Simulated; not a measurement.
# Simulated STM of Pd(100)-(2x1)-Na surface alloy

Wanted: filled- and empty-state images of Pd(100)-(2x1)-Na surface alloy.

Main program and level: unnamed code; plane-wave DFT, r2SCAN, built-in PAW, in the first sound run; inputs show where later runs differ.

**1. The starting structure**

The cell holds 8 atoms: 7 Pd and 1 Na. Its edges and angles: a = 5.501 Å, b = 2.751 Å, c = 23.567 Å, α = 90.0°, β = 90.0°, γ = 90.0°. Vacuum lies along c.

**2. Relaxing the slab**

The structure is relaxed first, because levels and dipoles at a surface follow the positions of the outer atoms.

The input, input.yaml:

```yaml
crystal:
  lattice:
    - [5.5012907576, 0.0, 0.0]
    - [0.0, 2.7506453788, 0.0]
    - [0.0, 0.0, 23.567]
  atoms:
    - { symbol: Pd, position: [0.25, 0.5, 0.3606738236] }
    - { symbol: Pd, position: [0.75, 0.5, 0.3606738236] }
    - { symbol: Pd, position: [0.0, 0.0, 0.4432044808] }
    - { symbol: Pd, position: [0.5, 0.0, 0.4432044808] }
    - { symbol: Pd, position: [0.25, 0.5, 0.5257351381] }
    - { symbol: Pd, position: [0.75, 0.5, 0.5257351381] }
    - { symbol: Pd, position: [0.0, 0.0, 0.6082657954] }
    - { symbol: Na, position: [0.5, 0.0, 0.6393261764] }
kpoints:
  mp_grid: { grid: [5, 10, 1] }
hamiltonian:
  xc: r2scan
scf:
  occupations: { method: fermi_dirac, width: 0.1 }
  convergence: { dr2_threshold: 1.0e-08 }
efield:
  axis: 3
  dipole_correction: true
  ramp_position: 0.97
  ramp_width: 0.06
relax:
  f_tol: 0.015
  max_steps: 90
  constraints: [{ sites: [0, 1, 2, 3] }]
output:
  write_potential: true
  write_density: true
  volumetric_format: npy
```

Started as:

```console
$ dft run input.yaml --threads 4 --pin off --max-ram 6144MiB --backend cpu --events-out ev --progress --plain --runs-dir out
```

Numbers of over 12 decimals in the logs are rounded to 6 here.

The log of the run:

```text
Engine: dft, aarch64-unknown-linux-gnu
Pseudopotentials: kind: paw
Pseudopotential: Pd, paw, valence charge 18, recommended cutoff 500 eV (meta_gga), Pd.paw
Pseudopotential: Na, paw, valence charge 9, recommended cutoff 500 eV (meta_gga), Na.paw
Functional definition: r2SCAN
  parameter k0 = 0.174
  parameter k1 = 0.065
  parameter a1 = 4.9479
  exchange = r2scan_x(k0 = k0, k1 = k1, a1 = a1)
  correlation = r2scan_c
Crystal: 8 atoms, lattice volume = 356.618 Å³
Basis set: ecut = 500 eV, 8955 PW (Γ), exchange–correlation on 180×96×720 points (64 copies of the dense FFT grid, shifted against one another)
Bands: 81, of which v1, the nominal top of the filled ones, is band 68 counted from 1 (67 counted from 0)
Symmetry: 4 space group operations
Space group: Pmm2 (ITA 25), of the structure as read, at distance tolerance 7.1e-5 Å
k-points: 18 of 50
Non-local potential: Pd, projectors of the file, l = 0: 2, l = 1: 2, l = 2: 2, l = 3: 1
Non-local potential: Na, projectors of the file, l = 0: 3, l = 1: 2, l = 2: 1
PAW form: soft (Blöchl's): semilocal exchange-correlation on the pseudo side does not see the compensation charge
PAW frozen core: Pd, regenerated for the run's functional (the file was generated under x = pbe(κ = 0.804, μ = 0.219515), c = pbe(β = 0.066725))
PAW frozen core: Na, regenerated for the run's functional (the file was generated under x = pbe(κ = 0.804, μ = 0.219515), c = pbe(β = 0.066725))
PAW one-centre angular grid: Pd, 590 points (default); XC on 160 Gauss nodes
PAW one-centre angular grid: Na, 302 points (default); XC on 339 of its mesh's 2595 points in the sphere
Initial density: superposition of atomic densities (neutral atoms: chi_scale 0, normalization atom), corrected by the library's trained network
Initial wavefunctions: pseudopotential atomic-orbital guess
Functional: x = r2scan, c = r2scan; τ floored in thin density (d = 2e-4 eV/Å³)
SCF iter   1: F=—  HF=-50386.632509 eV  |F-HF|=—  |Δ(HF+E_count)|=         —  Δρ=1.27e-2  dr2=1.11e0  dr2_τ=7.15e-2  ethr=1.77e-3  p=0.118 e·Å  D=6.00e-2 V/Å  ΔV_dip=-1.41 eV  dr2_dipole=2.51e-1  V_vac-E_F(+/−)=3.74/5.15 eV  ⟨swp⟩=6.9  Hψ=5963  notcnv=0  defer=30
efield: sawtooth ramp at fractional position 0.9700 (set: `efield.ramp_position`, or a place that a band, a saddle search or an elastic batch's reference lends), width 0.0600; the density the first Hamiltonian is built on has a dipole p = 0.118 e·Å; the dipole correction subtracts the counter field D = 6.00e-2 V/Å, which shifts the + side's vacuum level by -1.41 eV against the − side's; the planar-averaged density in the ramp window peaks in size at 2.8e-5 e/Å³
preconditioner: auto → LDOS  [metal: Δε(μ)=0.063 eV  Ē_g=8.389 eV  σ=0.100 eV  W_gap=0.15  n_scr=58 (ndim 8)  ℏωp=17.3 eV  f_vac=0.603  D(μ)=12.28/eV (n_scr^D=80)  β→1.0]
SCF iter   2: F=—  HF=-50386.800544 eV  |F-HF|=—  |Δ(HF+E_count)|=   1.68e-1  Δρ=1.24e-2  dr2=5.31e-1  dr2_τ=3.28e-2  ethr=8.20e-4  p=0.162 e·Å  D=8.22e-2 V/Å  ΔV_dip=-1.94 eV  dr2_dipole=1.71e-3  V_vac-E_F(+/−)=3.12/5.06 eV  ⟨swp⟩=2.9  Hψ=2605  notcnv=0  defer=62
SCF iter   3: F=—  HF=-50386.684119 eV  |F-HF|=—  |Δ(HF+E_count)|=   1.16e-1  Δρ=2.28e-3  dr2=1.07e-1  dr2_τ=3.48e-3  ethr=3.93e-4  p=0.155 e·Å  D=7.85e-2 V/Å  ΔV_dip=-1.85 eV  dr2_dipole=1.79e-2  V_vac-E_F(+/−)=3.21/5.06 eV  ⟨swp⟩=2.0  Hψ=2211  notcnv=0  defer=62
SCF iter   4: F=—  HF=-50386.681118 eV  |F-HF|=—  |Δ(HF+E_count)|=   3.00e-3  Δρ=1.49e-3  dr2=2.15e-2  dr2_τ=2.47e-4  ethr=7.94e-5  p=0.161 e·Å  D=8.19e-2 V/Å  ΔV_dip=-1.93 eV  dr2_dipole=2.45e-3  V_vac-E_F(+/−)=3.15/5.08 eV  ⟨swp⟩=2.1  Hψ=2190  notcnv=0  defer=62
SCF iter   5: F=—  HF=-50386.680477 eV  |F-HF|=—  |Δ(HF+E_count)|=   6.41e-4  Δρ=5.32e-4  dr2=6.53e-3  dr2_τ=1.30e-4  ethr=1.59e-5  p=0.163 e·Å  D=8.25e-2 V/Å  ΔV_dip=-1.94 eV  dr2_dipole=2.09e-5  V_vac-E_F(+/−)=3.12/5.06 eV  ⟨swp⟩=2.1  Hψ=2063  notcnv=0  defer=62
SCF iter   6: F=—  HF=-50386.680277 eV  |F-HF|=—  |Δ(HF+E_count)|=   2.00e-4  Δρ=2.44e-4  dr2=8.56e-4  dr2_τ=6.73e-6  ethr=4.83e-6  p=0.162 e·Å  D=8.25e-2 V/Å  ΔV_dip=-1.94 eV  dr2_dipole=3.40e-6  V_vac-E_F(+/−)=3.12/5.07 eV  ⟨swp⟩=1.7  Hψ=1605  notcnv=0  defer=62
SCF iter   7: F=—  HF=-50386.680334 eV  |F-HF|=—  |Δ(HF+E_count)|=   5.69e-5  Δρ=1.09e-4  dr2=1.37e-4  dr2_τ=2.43e-6  ethr=6.34e-7  p=0.162 e·Å  D=8.23e-2 V/Å  ΔV_dip=-1.94 eV  dr2_dipole=1.84e-5  V_vac-E_F(+/−)=3.13/5.07 eV  ⟨swp⟩=1.9  Hψ=1837  notcnv=0  defer=62
SCF iter   8: F=—  HF=-50386.680369 eV  |F-HF|=—  |Δ(HF+E_count)|=   3.46e-5  Δρ=5.06e-5  dr2=2.25e-5  dr2_τ=3.21e-7  ethr=1.01e-7  p=0.162 e·Å  D=8.21e-2 V/Å  ΔV_dip=-1.94 eV  dr2_dipole=1.05e-6  V_vac-E_F(+/−)=3.13/5.07 eV  ⟨swp⟩=2.0  Hψ=1766  notcnv=0  defer=62
SCF iter   9: F=—  HF=-50386.680354 eV  |F-HF|=—  |Δ(HF+E_count)|=   1.41e-5  Δρ=2.69e-5  dr2=4.77e-6  dr2_τ=6.16e-8  ethr=1.67e-8  p=0.162 e·Å  D=8.21e-2 V/Å  ΔV_dip=-1.93 eV  dr2_dipole=3.45e-8  V_vac-E_F(+/−)=3.14/5.07 eV  ⟨swp⟩=1.6  Hψ=1584  notcnv=0  defer=62
SCF iter  10: F=—  HF=-50386.680344 eV  |F-HF|=—  |Δ(HF+E_count)|=   1.08e-5  Δρ=1.31e-5  dr2=1.56e-6  dr2_τ=2.44e-8  ethr=3.54e-9  p=0.162 e·Å  D=8.21e-2 V/Å  ΔV_dip=-1.94 eV  dr2_dipole=7.05e-9  V_vac-E_F(+/−)=3.14/5.07 eV  ⟨swp⟩=2.1  Hψ=1826  notcnv=0  defer=64
SCF iter  11: F=—  HF=-50386.680344 eV  |F-HF|=—  |Δ(HF+E_count)|=   5.40e-8  Δρ=5.18e-6  dr2=1.38e-7  dr2_τ=7.68e-9  ethr=1.16e-9  p=0.162 e·Å  D=8.21e-2 V/Å  ΔV_dip=-1.94 eV  dr2_dipole=1.50e-9  V_vac-E_F(+/−)=3.14/5.07 eV  ⟨swp⟩=2.1  Hψ=1846  notcnv=0  defer=64
SCF iter  12: F=—  HF=-50386.680344 eV  |F-HF|=—  |Δ(HF+E_count)|=   6.84e-9  Δρ=2.32e-6  dr2=2.34e-8  dr2_τ=7.58e-10  ethr=1.02e-10  p=0.162 e·Å  D=8.21e-2 V/Å  ΔV_dip=-1.94 eV  dr2_dipole=1.40e-10  V_vac-E_F(+/−)=3.14/5.07 eV  ⟨swp⟩=2.2  Hψ=2019  notcnv=0  defer=64
SCF iter  13: F=-50386.680344 eV  HF=-50386.680344 eV  |F-HF|=4.49e-9  |Δ(HF+E_count)|=   2.18e-8  Δρ=5.93e-7  dr2=2.62e-9  dr2_τ=7.86e-11  ethr=7.41e-12  p=0.162 e·Å  D=8.21e-2 V/Å  ΔV_dip=-1.94 eV  dr2_dipole=4.56e-12  V_vac-E_F(+/−)=3.14/5.07 eV  ⟨swp⟩=8.8  Hψ=8861  notcnv=0
SCF 1 converged in 13 iterations: F = -50386.680344 eV  dr2 = 2.62e-9
  greatest PAW one-centre occupation: 1.003 electrons in one spin orbital (limit 2), on the Pd atom at site 1 (counted from 0), in its partial waves of l = 0
relax step   1: F+E_penalty+E_count = -50386.68034369 eV  Δ(F+E_penalty+E_count) = +0.000e0 eV  max|allowed force component| = 4.464e-1 eV/Å  Δτ_max = 0.0000 Å  (13 SCF iters, accepted)
Initial density: handed on by an earlier stage of this run
Initial wavefunctions: those handed on with the density
[...]
SCF 4 converged in 11 iterations: F = -50386.784960 eV  dr2 = 2.81e-9
relax step   4: F+E_penalty+E_count = -50386.78495993 eV  Δ(F+E_penalty+E_count) = -9.888e-4 eV  max|allowed force component| = 8.376e-3 eV/Å  Δτ_max = 0.0266 Å  (11 SCF iters, accepted)
NSCF: frozen V_eff on 18 k-points
the band table was solved once a step of the walk had ended and its energy, with any forces and stress, was formed, with the checks that follow a solve (8099 applications of the Hamiltonian). They found nothing against the state; the energy, forces and stress were not computed again (output.eigenvalues in the input reference)
iter 1 solved again at ethr=2.01e-12 eV; its pass at ethr=3.10e-3 eV (dr2=2.71e-9 eV) is discarded
SCF iter   1: F=—  HF=-50386.784960 eV  |F-HF|=—  |Δ(HF+E_count)|=         —  Δρ=6.42e-7  dr2=2.81e-9  dr2_τ=4.79e-11  ethr=2.01e-12  p=0.139 e·Å  D=7.07e-2 V/Å  ΔV_dip=-1.67 eV  dr2_dipole=1.00e-10  V_vac-E_F(+/−)=3.41/5.08 eV  ⟨swp⟩=2.2  Hψ=5309  notcnv=0
efield: sawtooth ramp at fractional position 0.9700 (kept from the solve that this one continues, or follows in the run), width 0.0600; the density the first Hamiltonian is built on has a dipole p = 0.139 e·Å; the dipole correction subtracts the counter field D = 7.07e-2 V/Å, which shifts the + side's vacuum level by -1.67 eV against the − side's; the planar-averaged density in the ramp window peaks in size at 6.9e-7 e/Å³
preconditioner: auto → LDOS  [metal: Δε(μ)=0.018 eV  Ē_g=8.386 eV  σ=0.100 eV  W_gap=0.04  n_scr=58 (ndim 8)  ℏωp=17.3 eV  f_vac=0.612  D(μ)=12.39/eV (n_scr^D=80)  β→1.0]
iter 2 met the thresholds in force, and the SCF goes on: an eigenvalue changes by 5.10 meV, over its tolerance of 3.16 meV (output.eigenvalues, Limitations)
SCF iter   2: F=-50386.784960 eV  HF=-50386.784960 eV  |F-HF|=2.71e-9  |Δ(HF+E_count)|=  6.62e-10  Δρ=3.45e-7  dr2=1.08e-9  dr2_τ=1.65e-11  ethr=2.01e-12  p=0.139 e·Å  D=7.07e-2 V/Å  ΔV_dip=-1.67 eV  dr2_dipole=1.37e-11  V_vac-E_F(+/−)=3.41/5.08 eV  ⟨swp⟩=7.9  Hψ=7928  notcnv=0
iter 3 met the thresholds in force, and the SCF goes on: an eigenvalue changes by 3.50 meV, over its tolerance of 3.16 meV (output.eigenvalues, Limitations)
SCF iter   3: F=-50386.784960 eV  HF=-50386.784960 eV  |F-HF|=1.19e-9  |Δ(HF+E_count)|=   1.91e-9  Δρ=3.63e-7  dr2=6.86e-10  dr2_τ=2.61e-11  ethr=1.00e-12  p=0.139 e·Å  D=7.07e-2 V/Å  ΔV_dip=-1.67 eV  dr2_dipole=1.74e-11  V_vac-E_F(+/−)=3.41/5.08 eV  ⟨swp⟩=6.4  Hψ=8425  notcnv=0
Mixer restart at iter 3: flushing history
SCF iter   4: F=-50386.784959 eV  HF=-50386.784960 eV  |F-HF|=4.53e-7  |Δ(HF+E_count)|=   1.03e-8  Δρ=3.35e-6  dr2=3.55e-7  dr2_τ=2.90e-9  ethr=1.00e-12  p=0.139 e·Å  D=7.07e-2 V/Å  ΔV_dip=-1.67 eV  dr2_dipole=1.04e-7  V_vac-E_F(+/−)=3.41/5.08 eV  ⟨swp⟩=2.3  Hψ=2660  notcnv=0  κ⁻¹=1.0e0(r=1)
SCF iter   5: F=-50386.784960 eV  HF=-50386.784960 eV  |F-HF|=1.78e-7  |Δ(HF+E_count)|=   5.12e-9  Δρ=2.51e-6  dr2=1.40e-7  dr2_τ=1.63e-9  ethr=1.00e-12  p=0.139 e·Å  D=7.07e-2 V/Å  ΔV_dip=-1.67 eV  dr2_dipole=4.07e-8  V_vac-E_F(+/−)=3.41/5.08 eV  ⟨swp⟩=2.1  Hψ=2062  notcnv=0  κ⁻¹=1.9e-2(r=2)
SCF iter   6: F=-50386.784960 eV  HF=-50386.784960 eV  |F-HF|=1.32e-8  |Δ(HF+E_count)|=   2.76e-9  Δρ=7.96e-7  dr2=1.35e-8  dr2_τ=1.70e-10  ethr=1.00e-12  p=0.139 e·Å  D=7.07e-2 V/Å  ΔV_dip=-1.67 eV  dr2_dipole=4.28e-10  V_vac-E_F(+/−)=3.41/5.08 eV  ⟨swp⟩=2.0  Hψ=2067  notcnv=0  κ⁻¹=1.2e-3(r=3)
SCF iter   7: F=-50386.784960 eV  HF=-50386.784960 eV  |F-HF|=4.39e-9  |Δ(HF+E_count)|=  4.44e-10  Δρ=7.43e-7  dr2=4.26e-9  dr2_τ=1.40e-10  ethr=1.00e-12  p=0.139 e·Å  D=7.07e-2 V/Å  ΔV_dip=-1.67 eV  dr2_dipole=5.44e-11  V_vac-E_F(+/−)=3.41/5.08 eV  ⟨swp⟩=7.0  Hψ=8756  notcnv=0
SCF 5 converged in 7 iterations: F = -50386.784960 eV  dr2 = 4.26e-9
NSCF: frozen V_eff on 18 k-points
the band table was solved once a step of the walk had ended and its energy, with any forces and stress, was formed, with the checks that follow a solve (6360 applications of the Hamiltonian). They found nothing against the state; the energy, forces and stress were not computed again (output.eigenvalues in the input reference)
WARN: The output density's exchange-correlation potential varies sharply where the density is thin. Do not read a vacuum level from v_tot or v_xc, or from such a field of the output density. On a cell that repeats whose density bears no net charge and no dipole along the vacuum's axis use v_es (v_loc + v_h of the components); under efield.dipole_correction with no amplitude use v_es + v_field, which holds any externa [...]
SCF converged after 7 iterations
an eigenvalue changed by more than its tolerance at an iteration that met the thresholds in force, so the SCF went on 2 times, its first undamped step at iteration 3: the last check found none over its tolerance
Free energy (F): -50386.784960 eV
Harris-Foulkes:  -50386.784960 eV  (|F-HF|=4.39e-9)
Internal energy: -50386.392581 eV  (E = F + TS)
E sigma→0 (E₀):  -50386.588771 eV
Entropy (-TS):   -0.392379 eV (-49.047 meV/atom)
Fermi energy:    3.155665 eV
Dipole field:    D = 0.070649 V/Å  (p = 0.139236 e·Å, saw-weighted, corrected)
Work function:   Φ+ = 3.4147 eV   Φ− = 5.0797 eV
Levels:          The Fermi level and band energies are counted from a zero that moves with the ramp; work functions are not
--- Per-component energies (eV) ---
  E_band       = -3352.003312
  E_kinetic    = 3730.232641
  E_local      = -212758.130073  (includes V_loc(G=0)·N_el)
  E_nonlocal   = 1643.275980
  E_hartree    = 104036.167691
  E_xc         = -1154.657872
  E_vxc        = -1677.637692  (∫ρ·V_xc dr)
  E_paw        = -26675.530231  (= ΣΔE_a)
  E_vpaw       = -2492.357548  (= ΣTr[D̂ρ^β])
  E_aug_tail   = 0.000779  (compensation charges beyond the density's cutoff)
  E_vtau       = 125.206002  (kinetic-family band-sum trace: ∫τ·v_τ [+ j·A + Jᵃ·Aᵃ] dr)
  E_efield     = 0.004918  (sawtooth field / dipole correction)
  E_vefield    = 5.061449  (∫n·V_field dr)
  E_ewald      = 80795.434459
  E_core_change = -3.190873  (= ΣΔE_core)
  E_smearing   = -0.392379  (= −TS)
  E_closure    = -0.000000  (closes the sum)
  Σ components = -50386.784960   (vs F -50386.784960, Δ=0.00e0)
--- Forces (eV/Å), atoms counted from 1 ---
  atom   1  Pd    -0.01141839     0.00000000    -0.01254027
  atom   2  Pd     0.01141839     0.00000000    -0.01254027
  atom   3  Pd    -0.00000000     0.00000000    -0.09222069
  atom   4  Pd     0.00000000     0.00000000     0.11323608
  atom   5  Pd    -0.00540061     0.00000000    -0.00126316
  atom   6  Pd     0.00540061     0.00000000    -0.00126316
  atom   7  Pd     0.00000000     0.00000000     0.00840409
  atom   8  Na    -0.00000000     0.00000000    -0.00182257
  max |Σ_I F_I| component: 9.93e-6 eV/Å
--- Band table (eV; the first three rows and the last of 18) ---
  k-point 0: bands = [... 64 lower, 2.7560, 2.8863, 3.0403, 3.1050, 3.1345, 3.2619, 4.0601, 4.7791, ... 9 higher]
  k-point 1: bands = [... 64 lower, 2.7087, 2.7295, 2.9587, 2.9661, 3.0032, 3.2189, 4.5232, 5.3913, ... 9 higher]
  k-point 2: bands = [... 64 lower, 2.6740, 2.7912, 2.9140, 3.1354, 3.2486, 3.5135, 5.3868, 6.1800, ... 9 higher]
  k-point 17: bands = [... 64 lower, 3.0724, 3.1257, 3.2609, 6.1334, 6.3116, 6.7257, 7.0196, 7.2173, ... 9 higher]
--- Relaxed structure (4 steps of the walk, 4 accepted, 0 SCFs on fresh bases) ---
  F+E_penalty+E_count = -50386.78495993 eV   max|allowed force component| = 8.376e-3 eV/Å
  atoms:
    - { symbol: Pd, position: [0.25, 0.5, 0.360674] }
    - { symbol: Pd, position: [0.75, 0.5, 0.360674] }
    - { symbol: Pd, position: [0.0, 0.0, 0.4432044808] }
    - { symbol: Pd, position: [0.5, 0.0, 0.4432044808] }
    - { symbol: Pd, position: [0.255035, 0.5, 0.526951] }
    - { symbol: Pd, position: [0.744965, 0.5, 0.526951] }
    - { symbol: Pd, position: [-9.844680701956874e-19, 0.0, 0.606886] }
    - { symbol: Na, position: [0.5, 0.0, 0.625798] }
```

Elapsed: 3.3 min, on 4 threads of Arm Neoverse V1, shared host; peak memory 2 GiB; 13 min of CPU time.

Relaxation path:

| step | energy less that of the first step (eV) | largest force component (eV/Å) |
| --- | --- | --- |
| 1 | 0.0000 | 0.4464 |
| 2 | -0.0936 | 0.1648 |
| 3 | -0.1036 | 0.0520 |
| 4 | -0.1046 | 0.0084 |

Forces are held to the 4 operations that the run works with; a distortion that breaks them can't arise in this run.

The atoms that moved most (Å):

| atom | dx | dy | dz | length |
| --- | --- | --- | --- | --- |
| Na8 | 0.000 | 0.000 | -0.319 | 0.319 |
| Pd5 | 0.028 | 0.000 | 0.029 | 0.040 |
| Pd6 | -0.028 | 0.000 | 0.029 | 0.040 |
| Pd7 | 0.000 | 0.000 | -0.033 | 0.033 |

Final coordinates:

```cif
data_structure
_symmetry_space_group_name_H-M 'P 1'
_symmetry_Int_Tables_number 1
_cell_length_a 5.5013
_cell_length_b 2.7506
_cell_length_c 23.5670
_cell_angle_alpha 90.000
_cell_angle_beta 90.000
_cell_angle_gamma 90.000
_cell_volume 356.62
loop_
_atom_site_label
_atom_site_type_symbol
_atom_site_fract_x
_atom_site_fract_y
_atom_site_fract_z
_atom_site_occupancy
Pd1 Pd 0.25000 0.50000 0.36067 1
Pd2 Pd 0.75000 0.50000 0.36067 1
Pd3 Pd 0.00000 0.00000 0.44320 1
Pd4 Pd 0.50000 0.00000 0.44320 1
Pd5 Pd 0.25503 0.50000 0.52695 1
Pd6 Pd 0.74497 0.50000 0.52695 1
Pd7 Pd 0.00000 0.00000 0.60689 1
Na8 Na 0.50000 0.00000 0.62580 1
```

This step gave:

- energy at zero smearing: -50386.5888 eV
- work function, upper face: 3.415 eV
- work function, lower face: 5.080 eV
- dipole along the normal: 0.1392 e·Å
- step between the vacuum levels: -1.665 eV

The relaxation took 4 steps and lowered the energy by 0.10 eV; the largest force on the free atoms ends at 0.0084 eV/Å.

The work function of the upper face is 3.41 eV.

(Part 1 of 3 ends here.)

[Logs are printed without paths, hosts, clocks, repeated set-up lines and the standing remarks that a program may print on its own settings, such as how far it seeks lower states.]

[Hosts, paths, dates, database ids (printed as entryN), source tags and the programs' standing remarks are cut or masked in the printed files.]
